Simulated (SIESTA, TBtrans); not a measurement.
# point contact of two Pb(111) tips, apexes (Pb and Pb) 3.41 Å apart as built, 3 x 3 cell: electron transport, first of a series, part 4 of 4

Aim: the trend of the conductance over a series that starts from point contact of two Pb(111) tips, apexes (Pb and Pb) 3.41 Å apart as built, 3 x 3 cell. The current runs along the third cell vector; the first and last atoms are layers of the leads.

SIESTA 5.4.2 and TBtrans 5.4.2; PBE, numerical atomic orbitals (DZP), PseudoDojo norm-conserving files converted to PSML; Green functions with half-infinite leads (the session's first sound run).

So far, transmission at the Fermi level: step 4 (T(E) at 0 V, case apex distance 3.41 Å) 2.01; step 6 (another cell, case apex distance 3.56 Å) 1.69; step 8 (another cell, case apex distance 3.96 Å) 0.935; step 10 (another cell, case apex distance 4.46 Å) 0.383; step 12 (another cell, case apex distance 5.06 Å) 0.110.

## Step 13: Self-consistent junction, 0 V, box 34.5 Å, case apex distance 5.76 Å

This step: PBE, numerical atomic orbitals (DZP), PseudoDojo norm-conserving files converted to PSML; periodic run of the junction (SIESTA 5.4.2).

Changed here: apex distance 5.76 Å.

Contents of DEV.fdf:

```
SystemLabel DEV
NumberOfAtoms 71
NumberOfSpecies 1
%block ChemicalSpeciesLabel
  1 82 Pb
%endblock ChemicalSpeciesLabel
LatticeConstant 1.0 Ang
%block LatticeVectors
  10.670241 0.000000 0.000000
  5.335121 9.240700 0.000000
  0.000000 0.000000 34.510311
%endblock LatticeVectors
AtomicCoordinatesFormat Ang
%block AtomicCoordinatesAndAtomicSpecies
  0.000000 0.000000 1.452036 1
  1.778374 3.080233 1.452036 1
  3.556747 6.160467 1.452036 1
  3.556747 0.000000 1.452036 1
  5.335121 3.080233 1.452036 1
  7.113494 6.160467 1.452036 1
  7.113494 0.000000 1.452036 1
  8.891868 3.080233 1.452036 1
  10.670241 6.160467 1.452036 1
  1.778374 1.026744 4.356108 1
  3.556747 4.106978 4.356108 1
  5.335121 7.187211 4.356108 1
  5.335121 1.026744 4.356108 1
  7.113494 4.106978 4.356108 1
  8.891868 7.187211 4.356108 1
  8.891868 1.026744 4.356108 1
  10.670241 4.106978 4.356108 1
  12.448615 7.187211 4.356108 1
  3.556747 2.053489 7.260180 1
  5.335121 5.133722 7.260180 1
  7.113494 8.213956 7.260180 1
  7.113494 2.053489 7.260180 1
  8.891868 5.133722 7.260180 1
  10.670241 8.213956 7.260180 1
  10.670241 2.053489 7.260180 1
  12.448615 5.133722 7.260180 1
  14.226988 8.213956 7.260180 1
  8.891868 3.080233 10.164251 1
  7.113494 6.160467 10.164251 1
  5.335121 3.080233 10.164251 1
  7.113494 4.106978 12.923120 1
  7.113494 4.106978 18.683120 1
  8.891868 3.080233 21.441988 1
  7.113494 6.160467 21.441988 1
  5.335121 3.080233 21.441988 1
  3.556747 2.053489 24.346060 1
  5.335121 5.133722 24.346060 1
  7.113494 8.213956 24.346060 1
  7.113494 2.053489 24.346060 1
  8.891868 5.133722 24.346060 1
  10.670241 8.213956 24.346060 1
  10.670241 2.053489 24.346060 1
  12.448615 5.133722 24.346060 1
  14.226988 8.213956 24.346060 1
  0.000000 0.000000 27.250132 1
  1.778374 3.080233 27.250132 1
  3.556747 6.160467 27.250132 1
  3.556747 0.000000 27.250132 1
  5.335121 3.080233 27.250132 1
  7.113494 6.160467 27.250132 1
  7.113494 0.000000 27.250132 1
  8.891868 3.080233 27.250132 1
  10.670241 6.160467 27.250132 1
  1.778374 1.026744 30.154204 1
  3.556747 4.106978 30.154204 1
  5.335121 7.187211 30.154204 1
  5.335121 1.026744 30.154204 1
  7.113494 4.106978 30.154204 1
  8.891868 7.187211 30.154204 1
  8.891868 1.026744 30.154204 1
  10.670241 4.106978 30.154204 1
  12.448615 7.187211 30.154204 1
  3.556747 2.053489 33.058275 1
  5.335121 5.133722 33.058275 1
  7.113494 8.213956 33.058275 1
  7.113494 2.053489 33.058275 1
  8.891868 5.133722 33.058275 1
  10.670241 8.213956 33.058275 1
  10.670241 2.053489 33.058275 1
  12.448615 5.133722 33.058275 1
  14.226988 8.213956 33.058275 1
%endblock AtomicCoordinatesAndAtomicSpecies
XC.Functional GGA
XC.Authors PBE
PAO.BasisSize DZP
PAO.EnergyShift 0.01 Ry
PAO.SplitNorm 0.15
Mesh.Cutoff 250 Ry
ElectronicTemperature 300 K
Spin non-polarized
MaxSCFIterations 200
SCF.MustConverge true
SCF.DM.Tolerance 0.0001
SCF.H.Tolerance 0.001 eV
SCF.Mixer.Method Pulay
SCF.Mixer.Weight 0.05
SCF.Mixer.History 10
WriteMullikenPop 1
%block kgrid.MonkhorstPack
  2 0 0 0.0
  0 2 0 0.0
  0 0 2 0.0
%endblock kgrid.MonkhorstPack
%block TS.Elecs
  Left
  Right
%endblock TS.Elecs
%block TS.Elec.Left
  HS ELEC.TSHS
  chemical-potential Left
  semi-inf-direction -A3
  electrode-position 1
  bulk false
  Eta 0.0001 eV
  Out-of-core true
  tbt.Out-of-core false
%endblock TS.Elec.Left
%block TS.Elec.Right
  HS ELEC.TSHS
  chemical-potential Right
  semi-inf-direction +A3
  electrode-position end -1
  bulk false
  Eta 0.0001 eV
  Out-of-core true
  tbt.Out-of-core false
%endblock TS.Elec.Right
%block TS.ChemPots
  Left
  Right
%endblock TS.ChemPots
%block TS.ChemPot.Left
  mu V/2
  contour.eq
    begin
      C-Left
      T-Left
    end
%endblock TS.ChemPot.Left
%block TS.Contour.C-Left
  part circle
  from -40.0 eV + V/2 to -10 kT + V/2
  points 25
  method g-legendre
%endblock TS.Contour.C-Left
%block TS.Contour.T-Left
  part tail
  from prev to inf
  points 10
  method g-fermi
%endblock TS.Contour.T-Left
%block TS.ChemPot.Right
  mu -V/2
  contour.eq
    begin
      C-Right
      T-Right
    end
%endblock TS.ChemPot.Right
%block TS.Contour.C-Right
  part circle
  from -40.0 eV - V/2 to -10 kT - V/2
  points 25
  method g-legendre
%endblock TS.Contour.C-Right
%block TS.Contour.T-Right
  part tail
  from prev to inf
  points 10
  method g-fermi
%endblock TS.Contour.T-Right
TS.Elecs.Neglect.Principal true
TS.Contours.Eq.Pole 2.5 eV
%block TS.Contours.nEq
  neq
%endblock TS.Contours.nEq
%block TS.Contour.nEq.neq
  part line
  from -|V|/2 - 5 kT to |V|/2 + 5 kT
  delta 0.02 eV
  method mid-rule
%endblock TS.Contour.nEq.neq
SaveElectrostaticPotential true
DM.UseSaveDM true
SolutionMethod diagon
TS.HS.Save true
```

The run is started by

```console
$ OMP_NUM_THREADS=1 mpirun -n 4 siesta DEV.fdf > s5.scf0.out
```

The program printed:

```text
[...]
initatomlists: Number of atoms, orbitals, and projectors:     71  1278  1278
siesta: k-grid: Number of k-points = 8
Attempting to read DM from file... Failed...
InitMesh: MESH = 90 x 90 x 360 = 2916000
[...]
iscf     Eharris(eV)        E_KS(eV)     FreeEng(eV)     dDmax    Ef(eV) dHmax(eV)
[...]
scf:   20  -135910.250848  -135910.250844  -135910.381275  0.000098 -3.263650  0.003188
   scf:   21  -135910.250849  -135910.250847  -135910.381278  0.000085 -3.263399  0.002016
   scf:   22  -135910.250851  -135910.250849  -135910.381279  0.000028 -3.263338  0.001239
   scf:   23  -135910.250850  -135910.250849  -135910.381280  0.000015 -3.263344  0.000773
[...]
SCF Convergence by DM+H criterion
max |DM_out - DM_in|         :     0.0000147884
max |H_out - H_in|      (eV) :     0.0007730580
SCF cycle converged after 23 iterations
siesta:         Total = -135910.250849
siesta:         Fermi =      -3.263344
dhscf: Vacuum level (max, mean) =    0.422063    0.231154 eV
Job completed
```

Elapsed: 5.8 min, on 4 MPI ranks of Intel Xeon Platinum 8375C at 2.90GHz (Ice Lake), shared host; peak memory 2.1 GiB.

The largest force on an atom between the electrode layers is 1.4 eV/Å, so this geometry lies well off its minimum at this level.

## Step 14: Transmission at zero bias, box 34.5 Å, case apex distance 5.76 Å

This step: PBE, numerical atomic orbitals (DZP), PseudoDojo norm-conserving files converted to PSML; Hamiltonian of the periodic cell between leads' self-energies (TBtrans 5.4.2).

Contents of TBT.fdf:

```
TS.Voltage 0 eV
TBT.HS DEV.TSHS
%block TBT.k
  4 0 0 0.0
  0 4 0 0.0
  0 0 1 0.0
%endblock TBT.k
%block TBT.Contour.line
  from -1.02 eV to 1.02 eV
  delta 0.04 eV
  method mid-rule
%endblock TBT.Contour.line
TBT.T.Bulk true
TBT.DOS.Gf true
TBT.T.Eig 3
TBT.Elecs.Eta 0.0001 eV
%include DEV.fdf
```

The run is started by

```console
$ OMP_NUM_THREADS=1 mpirun -n 4 tbtrans TBT.fdf > s5.tbt0.out
```

The program printed:

```text
[set-up: chosen lines alone; mixer, timer, moment and ruler lines and repeats of a warning are left out throughout]
                           *  WELCOME TO TBtrans  *
reinit: Reading from file TBT.fdf
reinit: System Label: DEV
tbt: Number of transport k-points = 10
tbt: Electronic temperature (reference)             =  300.0000 K
tbt: No applied bias
tbt:           >> Electrodes <<
tbt: >> Left
tbt:   Chemical shift                               =    0.000000 eV
tbt:   Electronic temperature                       =  300.000000 K
[...]
tbt:   Electronic temperature                       =  300.000000 K
tbt:   Electrode self-energy imaginary Eta          =  0.1000E-03 eV
ts:              >> TBtrans contour <<
 Left principal cell is perfect!
 Right principal cell is perfect!
Region (17): [A]-device
  [ 28 -- 44 ]
  [ 1 -- 27 ]
  [ 28 -- 31 ]
  [ 45 -- 71 ]
  [ 33 -- 44 ]
Region (4): [TRI] device region
tbt: [memory] sum of electrode and sparse: 57.029 MB
tbt: Estimated file size of DEV.TBT.nc: 2.510 MB
[...]
Currents (ensure entire Fermi function window):
Left -> Right, V [V] / I [A]:  0.00000     V /  0.00000     A
Left -> Right, V [V] / P [W]:  0.00000     V /  0.00000     W
```

The job ended after 12 min (4 MPI ranks; peak memory 0.69 GiB).

One spin. Transmission against energy, zero at the Fermi level:

energy (eV), transmission and a bar:
```
   -1.000     0.0068 
   -0.920     0.0060 
   -0.800     0.0086 #
   -0.720     0.0101 ##
   -0.600     0.0134 ###
   -0.520     0.0156 ####
   -0.440     0.0178 #####
   -0.320     0.0188 #####
   -0.240     0.0175 #####
   -0.160     0.0176 #####
   -0.040     0.0199 ######
    0.000     0.0206 ######
    0.040     0.0219 ######
    0.160     0.0271 ########
    0.240     0.0312 ##########
    0.320     0.0352 ############
    0.440     0.0407 ##############
    0.520     0.0448 ###############
    0.600     0.0510 ##################
    0.720     0.0610 ######################
    0.800     0.0676 ########################
    0.920     0.0738 ###########################
    1.000     0.0815 ##############################
```

The conductance is 0.0209 G0, 0.010 times that of the case apex distance 3.41 Å. The largest eigenchannels at the Fermi level pass 0.017, 0.0020 and 0.0012 (means over the transverse mesh). The thermopower is negative, since T(E) rises through the Fermi level.

## Step 15: Side by side

The series side by side:

```csv
case,conductance (G₀)
apex distance 3.41 Å,2.011
apex distance 3.56 Å,1.688
apex distance 3.96 Å,0.9396
apex distance 4.46 Å,0.3869
apex distance 5.06 Å,0.1119
apex distance 5.76 Å,0.02092
```

The runs together. Transmission against energy, zero at the Fermi level:

```csv
energy (eV),apex distance 3.41 Å,apex distance 3.56 Å,apex distance 3.96 Å,apex distance 4.46 Å,apex distance 5.06 Å,apex distance 5.76 Å
-1.000,0.676,0.568,0.329,0.141,0.0398,0.00684
-0.920,0.621,0.500,0.284,0.122,0.0346,0.00603
-0.800,0.755,0.633,0.376,0.167,0.0483,0.00863
-0.720,0.890,0.738,0.432,0.192,0.0562,0.0101
-0.600,1.18,0.976,0.567,0.251,0.0739,0.0134
-0.520,1.31,1.11,0.652,0.290,0.0858,0.0156
-0.400,1.43,1.24,0.776,0.351,0.104,0.0188
-0.320,1.53,1.32,0.812,0.360,0.105,0.0188
-0.200,1.74,1.46,0.813,0.335,0.0953,0.0172
-0.120,1.88,1.56,0.857,0.351,0.101,0.0185
0.000,2.01,1.69,0.935,0.383,0.110,0.0206
0.080,2.04,1.72,0.986,0.419,0.124,0.0237
0.120,2.02,1.71,0.994,0.434,0.132,0.0255
0.200,1.94,1.65,0.992,0.456,0.145,0.0292
0.320,1.94,1.68,1.04,0.502,0.168,0.0352
0.400,1.96,1.70,1.07,0.525,0.180,0.0388
0.480,1.92,1.66,1.06,0.541,0.193,0.0427
0.600,1.90,1.65,1.09,0.585,0.220,0.0510
0.720,1.88,1.64,1.11,0.632,0.252,0.0610
0.800,1.84,1.62,1.12,0.657,0.271,0.0676
0.880,1.84,1.63,1.13,0.668,0.280,0.0710
1.000,1.90,1.68,1.18,0.710,0.309,0.0815
```

## Step 16: Trend over the series

This step: conductance over a series of junctions (SIESTA post-processed).

The members are gathered to read the trend.

Table of conductance by apex distance:

```csv
apex distance (Å),"conductance (G0 = 2e²/h, a cell)"
3.410,2.01
3.560,1.69
3.960,0.940
4.460,0.387
5.060,0.112
5.760,0.0209
```

## Step 17: What came out

```
conductance, apex distance 3.41 Å : 2.01 G₀
conductance, apex distance 5.76 Å : 0.0209 G₀
```

**Reading.** The conductance goes from 2.01 to 0.0209 G0 as the apex distance goes from 3.41 to 5.76 Å, falling at every step. The geometry stands as built, unrelaxed; at zero bias the first case bears forces up to 0.69 eV/Å on atoms away from the electrode layers. The lower face lies in the electrode layer itself, so the junction's own Hamiltonian is kept there and the leads enter by their self-energies alone. The transverse mesh and the energy step were not refined, so the conductance is not shown to be converged. Spin-orbit coupling is left out. Of the session's 22 records, 8 are not shown: repeated electrode runs and relaxations, cycles of the same form as earlier ones, some side tests of settings, or summaries that rest on unsound runs.

[Logs are printed without paths, hosts, clocks, repeated set-up lines and the standing remarks that a program may print on its own settings, such as how far it seeks lower states.]

[Hosts, paths, dates, database ids (printed as entryN), source tags and the programs' standing remarks are cut or masked in the printed files.]

[The hand estimate by Mott's formula is printed only where it lies within 25 % of the full integral.]
